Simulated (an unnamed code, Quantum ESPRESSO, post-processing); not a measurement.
# Ballistic transmission: Al chain with a N atom on top of one atom, part 4 of 4

How well does the junction conduct in the ballistic limit? It is: Al chain with a N atom on top of one atom.

Quantum ESPRESSO 7.5; plane-wave DFT, PBE, GBRV ultrasoft pseudopotentials; cross-check by the unnamed code with PAW datasets.

So far. Step 3 (The open system): At no point does T exceed the number of channels. Step 5 (Transmission with pwcond.x, with ecut = 1): The message: “do_cond (5010): reading inputcond namelist”. The namelist reader stops at a key that the namelist doesn't hold; the line has to be put right or, where the proper key already stands in the input, deleted.

### 6. The same in the unnamed code

As a check, the same structure is run in the unnamed code.

Level of this step: plane-wave DFT, PBE, unnamed-code PAW (unnamed code).

Contents of input.yaml:

```yaml
crystal:
  lattice:
    - [7.5, 0.0, 0.0]
    - [0.0, 7.5, 0.0]
    - [0.0, 0.0, 31.2]
  atoms:
    - { symbol: Al, position: [0.5, 0.5, 0.0] }
    - { symbol: Al, position: [0.5, 0.5, 0.0769230769] }
    - { symbol: Al, position: [0.5, 0.5, 0.1538461538] }
    - { symbol: Al, position: [0.5, 0.5, 0.2307692308] }
    - { symbol: Al, position: [0.5, 0.5, 0.3076923077] }
    - { symbol: Al, position: [0.5, 0.5, 0.3846153846] }
    - { symbol: Al, position: [0.5, 0.5, 0.4615384615] }
    - { symbol: "N", position: [0.717506667, 0.5, 0.4615384615] }
    - { symbol: Al, position: [0.5, 0.5, 0.5384615385] }
    - { symbol: Al, position: [0.5, 0.5, 0.6153846154] }
    - { symbol: Al, position: [0.5, 0.5, 0.6923076923] }
    - { symbol: Al, position: [0.5, 0.5, 0.7692307692] }
    - { symbol: Al, position: [0.5, 0.5, 0.8461538462] }
    - { symbol: Al, position: [0.5, 0.5, 0.9230769231] }
kpoints:
  mp_grid: { grid: [1, 1, 4] }
hamiltonian:
  xc: pbe
scf:
  occupations: { method: fermi_dirac, width: 0.1 }
  convergence: { dr2_threshold: 1.0e-08 }
output:
  transmission:
    leads: [[0, 1]]
    e_range: [-2.0, 2.0]
    de: 0.05
    kmesh: [1, 1]
    reduced_basis: true
  write_potential: true
  write_density: true
  volumetric_format: npy
  elf: true
```

Run with:

```
dft run input.yaml --threads 2 --pin off --max-ram 4096MiB --backend cpu --events-out ev --progress --plain --runs-dir out
```

Numbers of over 12 decimals in the logs are rounded to 6 here.

Output:

```text
Engine: dft, aarch64-unknown-linux-gnu
Pseudopotentials: kind: paw
Pseudopotential: Al, paw, valence charge 3, recommended cutoff 420 eV (normal), Al.paw
Pseudopotential: N, paw, valence charge 5, recommended cutoff 420 eV (normal), N.paw
Functional definition: PBE
  parameter kappa = 0.804
  parameter beta = 0.066725
  exchange = pbe_x(kappa = kappa, mu = beta*pi^2/3)
  correlation = pbe_c(beta = beta)
Crystal: 14 atoms, lattice volume = 1755.000 Å³
Basis set: ecut = 420 eV, 34361 PW (Γ)
Bands: 36, of which v1, the nominal top of the filled ones, is band 22 counted from 1 (21 counted from 0)
Symmetry: 4 space group operations
Space group: Pmm2 (ITA 25), of the structure as read, at distance tolerance 1.2e-4 Å
k-points: 3 of 4
Non-local potential: Al, projectors of the file, l = 0: 2, l = 1: 2, l = 2: 1
Non-local potential: N, projectors of the file, l = 0: 2, l = 1: 2, l = 2: 1
PAW form: soft (Blöchl's): semilocal exchange-correlation on the pseudo side does not see the compensation charge
PAW one-centre angular grid: Al, 110 points (default); XC on 64 Gauss nodes
PAW one-centre angular grid: N, 110 points (default); XC on 64 Gauss nodes
Initial density: superposition of atomic densities (neutral atoms: chi_scale 0, normalization atom), corrected by the library's trained network
Initial wavefunctions: pseudopotential atomic-orbital guess
Functional: x = pbe(κ = 0.804, μ = 0.219515), c = pbe(β = 0.066725)
SCF iter   1: F=—  HF=-7344.175908 eV  |F-HF|=—  |Δ(HF+E_count)|=         —  Δρ=4.45e-3  dr2=1.04e0  ethr=1.77e-3  ⟨swp⟩=7.0  Hψ=593  notcnv=0
preconditioner: auto → LDOS  [metal: Δε(μ)=0.062 eV  Ē_g=4.024 eV  σ=0.100 eV  W_gap=0.15  n_scr=102 (ndim 8)  ℏωp=5.7 eV  f_vac=0.491  D(μ)=17.85/eV (n_scr^D=84)  β→1.0]
SCF iter   2: F=—  HF=-7344.127684 eV  |F-HF|=—  |Δ(HF+E_count)|=   4.82e-2  Δρ=1.43e-3  dr2=5.04e-2  ethr=1.77e-3  ⟨swp⟩=1.0  Hψ=132  notcnv=0
SCF iter   3: F=—  HF=-7344.136968 eV  |F-HF|=—  |Δ(HF+E_count)|=   9.28e-3  Δρ=4.40e-4  dr2=2.54e-2  ethr=1.15e-4  ⟨swp⟩=2.0  Hψ=156  notcnv=0
SCF iter   4: F=—  HF=-7344.138125 eV  |F-HF|=—  |Δ(HF+E_count)|=   1.16e-3  Δρ=1.81e-4  dr2=1.40e-3  ethr=5.76e-5  ⟨swp⟩=1.0  Hψ=108  notcnv=0
SCF iter   5: F=—  HF=-7344.138256 eV  |F-HF|=—  |Δ(HF+E_count)|=   1.30e-4  Δρ=7.05e-5  dr2=2.46e-4  ethr=3.19e-6  ⟨swp⟩=3.0  Hψ=159  notcnv=0
SCF iter   6: F=—  HF=-7344.138249 eV  |F-HF|=—  |Δ(HF+E_count)|=   6.82e-6  Δρ=3.69e-5  dr2=5.28e-5  ethr=5.58e-7  ⟨swp⟩=3.0  Hψ=182  notcnv=0
SCF iter   7: F=—  HF=-7344.138253 eV  |F-HF|=—  |Δ(HF+E_count)|=   4.28e-6  Δρ=1.04e-5  dr2=4.91e-6  ethr=1.20e-7  ⟨swp⟩=2.0  Hψ=114  notcnv=0
SCF iter   8: F=—  HF=-7344.138186 eV  |F-HF|=—  |Δ(HF+E_count)|=   6.76e-5  Δρ=4.67e-6  dr2=9.33e-7  ethr=1.12e-8  ⟨swp⟩=3.0  Hψ=227  notcnv=0
SCF iter   9: F=—  HF=-7344.138185 eV  |F-HF|=—  |Δ(HF+E_count)|=   3.24e-8  Δρ=1.58e-6  dr2=1.16e-7  ethr=2.12e-9  ⟨swp⟩=3.0  Hψ=198  notcnv=0
SCF iter  10: F=—  HF=-7344.138185 eV  |F-HF|=—  |Δ(HF+E_count)|=   1.19e-9  Δρ=5.35e-7  dr2=2.13e-8  ethr=2.64e-10  ⟨swp⟩=2.7  Hψ=176  notcnv=0
SCF iter  11: F=-7344.138185 eV  HF=-7344.138185 eV  |F-HF|=1.22e-9  |Δ(HF+E_count)|=   1.08e-9  Δρ=1.88e-7  dr2=2.14e-9  ethr=2.27e-11  ⟨swp⟩=8.0  Hψ=310  notcnv=0
SCF 1 converged in 11 iterations: F = -7344.138185 eV  dr2 = 2.14e-9
  greatest PAW one-centre occupation: 0.834 electrons in one spin orbital (limit 2), on the N atom at site 7 (counted from 0), in its partial waves of l = 0
transmission: 39 of 234 steps passed
transmission: 78 of 234 steps passed
[...]
transmission: 234 of 234 steps passed
WARN: The output density's exchange-correlation potential varies sharply where the density is thin. Do not read a vacuum level from v_tot or v_xc, or from such a field of the output density. On a cell that repeats whose density bears no net charge and no dipole along the vacuum's axis use v_es (v_loc + v_h of the components); under efield.dipole_correction with no amplitude use v_es + v_field, which holds any externa [...]
SCF converged after 11 iterations
Free energy (F): -7344.138185 eV
Harris-Foulkes:  -7344.138185 eV  (|F-HF|=1.22e-9)
Internal energy: -7343.513531 eV  (E = F + TS)
E sigma→0 (E₀):  -7343.825858 eV
Entropy (-TS):   -0.624654 eV (-44.618 meV/atom)
Fermi energy:    -2.571127 eV
--- Per-component energies (eV) ---
  E_band       = -259.795994
  E_kinetic    = 378.980164
  E_local      = -1713.465948  (includes V_loc(G=0)·N_el)
  E_nonlocal   = 195.093081
  E_hartree    = 674.461239
  E_xc         = -539.160945
  E_vxc        = -401.166347  (∫ρ·V_xc dr)
  E_paw        = -6204.268910  (= ΣΔE_a)
  E_vpaw       = -68.160326  (= ΣTr[D̂ρ^β])
  E_aug_tail   = 0.000059  (compensation charges beyond the density's cutoff)
  E_ewald      = -135.152270
  E_smearing   = -0.624654  (= −TS)
  E_closure    = 0.000000  (closes the sum)
  Σ components = -7344.138185   (vs F -7344.138185, Δ=0.00e0)
--- Band table (eV) ---
  k-point 0: bands = [... 18 lower, -2.9283, -2.8280, -2.6889, -2.6279, -2.6115, -2.4235, -2.2085, -2.0585, ... 10 higher]
  k-point 1: bands = [... 18 lower, -2.8824, -2.8153, -2.7518, -2.6368, -2.5470, -2.3938, -2.2977, -2.0580, ... 10 higher]
  k-point 2: bands = [... 18 lower, -2.8310, -2.8109, -2.8010, -2.6608, -2.4607, -2.3903, -2.3651, -2.0851, ... 10 higher]
--- Transmission ---
  basis      : 497 plane waves across, 39 finite elements along
  points     : 1, standing for a mesh of 1 x 1
  energies   : 81 from -2.000000 to 2.000000 eV about the Fermi level, 0.050000 eV apart; the leads are filled to 0.000000 eV, and channels, transmission and decay are at 0.000000 eV
  crystal 0  : Al1, at the sites [0, 1], period 2.4000 Å, over 28.80 Å; its Hamiltonian steps by up to 13.7 meV
    offset         : up to 0.0000 Å between an atom of the period and one for which it stands
    channels       : 2.000000e0 a spin
    conductance    : none, the energies end too early or step too widely for 300 K: set another output.transmission.e_range or a lower de, or, where they end at an eighth of basis.ecutwfc, a higher one
  junction   : crystal 0 to crystal 0, -0.50 to 28.30 Å
    transmission   : 9.638014e-1 a spin
    error estimate : 1.896945e-4 a spin from the reduction of the transverse basis, at the most 7.427520e-4 at -0.350000 eV
    conductance    : none, the energies end too early or step too widely for 300 K: set another output.transmission.e_range or a lower de, or, where they end at an eighth of basis.ecutwfc, a higher one
```

Wall time 40 s (2 threads of Arm Neoverse V2, shared host); peak memory 1.2 GiB; 76 s of CPU time.

Read from the output:

```
free energy                                  : -7344.1382 eV
energy at zero smearing                      : -7343.8259 eV
smearing term TS                             : 0.6247 eV
Fermi energy                                 : -2.571 eV
symmetry operations                          : 4
transmission at the Fermi level, one spin    : 0.9638
step of the lead's Hamiltonian over a period : 13.7 meV
```

Per spin. The transmission by energy, zero at the Fermi level:

energy (eV), transmission and a bar:
```
    -2.00       0.48 ##########
    -1.85       0.39 ########
    -1.70       0.28 ######
    -1.60       0.21 ####
    -1.45       0.10 ##
    -1.30       0.01 
    -1.15       0.00 
    -1.05       0.00 
    -0.90       0.00 
    -0.75       0.00 
    -0.60       0.00 
    -0.50       0.00 
    -0.35       1.01 #####################
    -0.30       1.02 #####################
    -0.20       0.94 ####################
    -0.05       0.97 ####################
     0.00       0.96 ####################
     0.05       0.95 ####################
     0.20       0.84 ##################
     0.35       0.73 ###############
     0.50       0.66 ##############
     0.60       0.64 #############
     0.75       0.69 ##############
     0.90       1.02 #####################
     1.05       1.15 ########################
     1.15       1.19 #########################
     1.30       1.23 ##########################
     1.45       1.26 ##########################
     1.60       1.29 ###########################
     1.70       1.32 ############################
     1.85       1.37 #############################
     2.00       1.44 ##############################
```

Per spin. Open channels against energy, zero at the Fermi level:

energy (eV), open channels and a bar:
```
    -2.00       1.00 ##########
    -1.90       1.00 ##########
    -1.80       1.00 ##########
    -1.70       1.00 ##########
    -1.55       1.00 ##########
    -1.45       1.00 ##########
    -1.35       1.00 ##########
    -1.25       0.00 
    -1.15       0.00 
    -1.05       0.00 
    -0.90       0.00 
    -0.80       0.00 
    -0.70       0.00 
    -0.60       0.00 
    -0.50       0.00 
    -0.40       0.00 
    -0.25       2.00 ####################
    -0.15       2.00 ####################
    -0.05       2.00 ####################
     0.00       2.00 ####################
     0.05       2.00 ####################
     0.15       2.00 ####################
     0.25       2.00 ####################
     0.40       2.00 ####################
     0.50       2.00 ####################
     0.60       2.00 ####################
     0.70       2.00 ####################
     0.80       2.00 ####################
     0.90       3.00 ##############################
     1.05       3.00 ##############################
     1.15       3.00 ##############################
     1.25       3.00 ##############################
     1.35       3.00 ##############################
     1.45       3.00 ##############################
     1.55       3.00 ##############################
     1.70       3.00 ##############################
     1.80       3.00 ##############################
     1.90       3.00 ##############################
     2.00       3.00 ##############################
```

Valence density in the ca plane at fractional y = 0.500, with atoms of Al and N within 0.2 Å of it. It is the smooth field of the valence electrons, not physical close to the nuclei.

Values in e/Å³, 11 rows by 16 columns, each cell a mean:
```
0.0 0.0 0.0 0.0 0.0 0.0 0.0 0.0 0.0 0.0 0.0 0.0 0.0 0.0 0.0 0.0
0.0 0.0 0.0 0.0 0.0 0.0 0.0 0.1 0.3 0.0 0.0 0.0 0.0 0.0 0.0 0.0
0.0 0.0 0.0 0.0 0.0 0.0 0.0 0.7 2.4 0.2 0.0 0.0 0.0 0.0 0.0 0.0
0.1 0.1 0.1 0.1 0.1 0.1 0.1 0.8 2.3 0.2 0.1 0.1 0.1 0.1 0.1 0.1
0.2 0.2 0.3 0.1 0.3 0.2 0.2 0.3 0.5 0.3 0.1 0.2 0.2 0.2 0.3 0.1
0.2 0.2 0.3 0.1 0.3 0.2 0.2 0.3 0.1 0.3 0.1 0.3 0.2 0.2 0.3 0.1
0.2 0.2 0.2 0.1 0.2 0.2 0.2 0.2 0.1 0.2 0.2 0.2 0.2 0.2 0.2 0.1
0.1 0.1 0.1 0.1 0.1 0.1 0.1 0.1 0.1 0.1 0.1 0.1 0.1 0.1 0.1 0.1
0.0 0.0 0.0 0.0 0.0 0.0 0.0 0.0 0.0 0.0 0.0 0.0 0.0 0.0 0.0 0.0
0.0 0.0 0.0 0.0 0.0 0.0 0.0 0.0 0.0 0.0 0.0 0.0 0.0 0.0 0.0 0.0
0.0 0.0 0.0 0.0 0.0 0.0 0.0 0.0 0.0 0.0 0.0 0.0 0.0 0.0 0.0 0.0
```
Columns run along c (16.0 Å, from fractional 0.21 to 0.72 of the cell), rows up along a (7.5 Å). Atoms in or near the plane, at fractional coordinates: Al at (0.23, 0.50), Al at (0.31, 0.50), Al at (0.38, 0.50), Al at (0.46, 0.50), N at (0.46, 0.72), Al at (0.54, 0.50), Al at (0.62, 0.50), Al at (0.69, 0.50).

Electrostatic potential energy in the ca plane at fractional y = 0.500, with atoms of Al and N within 0.2 Å of it. With pseudopotentials it is smooth inside the atoms' cores, unlike the true potential.

Ten even steps from '0' (-21 eV) to '9' (3 eV), each cell a mean:
```
99999999999999999999999999999999999999999999
99999999999999999999999999999999999999999999
99999999999999999999999999999999999999999999
99999999999999999999985689999999999999999999
98888999888999889999820049999889998888999888
88888888888888888899700018988888888888888888
87667887666788766788720048876667887667887666
64224675312576421367740157752125764224675312
40110452010155111036412225510102540110452010
21451241253043045114226513403521421451241253
30330351142044024125214314512411530330351142
52002564100365200156510026641014652002564100
76446777544677654678754467875456775446777545
88778888777888877888887788888778887778888777
88888888888888888899988889998888888888888888
99999999988999999999999999999999998889999999
99999999999999999999999999999999999999999999
99999999999999999999999999999999999999999999
99999999999999999999999999999999999999999999
99999999999999999999999999999999999999999999
```
Columns run along c (16.0 Å, from fractional 0.21 to 0.72 of the cell; values clipped at the 3rd and 97th percentile), rows up along a (7.5 Å). Atoms in or near the plane, at fractional coordinates: Al at (0.23, 0.50), Al at (0.31, 0.50), Al at (0.38, 0.50), Al at (0.46, 0.50), N at (0.46, 0.72), Al at (0.54, 0.50), Al at (0.62, 0.50), Al at (0.69, 0.50).

The unnamed code finds T = 0.964 against pwcond's 1.04.

### 7. All levels side by side

All levels:

```
                   step  T at the Fermi level (per spin)  conductance (G0)  r.m.s. T(E) from the first  CPU time of the step (s)  peak memory (GiB)
                unnamed                           0.9638                 -                           0                     76.37              1.197
                 pwcond                            1.036             1.036                       0.025                         -                  -
pwcond, changed setting                            1.035             1.035                     0.02495                         -                  -
```

Per spin. Transmission against energy, zero at the Fermi level:

```
energy (eV)  unnamed  pwcond  pwcond, changed setting
      -2.00   0.483   0.462                    0.462
      -1.80   0.355   0.350                    0.349
      -1.60   0.207   0.218                    0.218
      -1.40  0.0673  0.0774                   0.0772
      -1.20       0       0                        0
      -1.00       0       0                        0
      -0.90       0       0                        0
      -0.70       0       0                        0
      -0.50       0       0                        0
      -0.30    1.02    1.00                     1.00
      -0.10   0.961    1.04                     1.03
       0.00   0.964    1.04                     1.04
       0.10   0.919   0.968                    0.967
       0.30   0.765   0.770                    0.768
       0.50   0.655   0.629                    0.628
       0.70   0.660   0.623                    0.622
       0.90    1.02   0.978                    0.978
       1.00    1.12    1.09                     1.09
       1.20    1.21    1.18                     1.18
       1.40    1.25    1.24                     1.24
       1.60    1.29    1.28                     1.28
       1.80    1.35    1.34                     1.34
       2.00    1.44    1.42                     1.42
```

### 8. By hand

G = 1.04 × 77.48 µS = 80.3 µS a cell, a resistance of 12.5 kΩ.

### 9. What came out

```json
{
  "conductance from T at the Fermi level, a cell (G₀ = 2e²/h)": "1.04 G₀",
  "lead channels per spin": "2.00",
  "the same conductance by the unnamed code": "0.964 G₀"
}
```

What this shows: The junction conducts 1.04 G₀ a cell at the Fermi level (PBE, GBRV ultrasoft). At the Fermi level the junction passes 52 % of what the leads offer. At the Fermi level pwcond and the unnamed code differ by 7.5 %. Over -2 to 2 eV, T lies between 0 and 1.4 per spin. The geometry is as built, not relaxed, and the leads are short.

[Logs are printed without paths, hosts, clocks, repeated set-up lines and the standing remarks that a program may print on its own settings, such as how far it seeks lower states.]

[Hosts, paths, dates, database ids (printed as entryN), source tags and the programs' standing remarks are cut or masked in the printed files.]

[Maps of the electrostatic potential energy from the unnamed code leave out the sawtooth potential of an applied field or a dipole correction, so their vacuum need not be flat; planar profiles and work functions include it.]
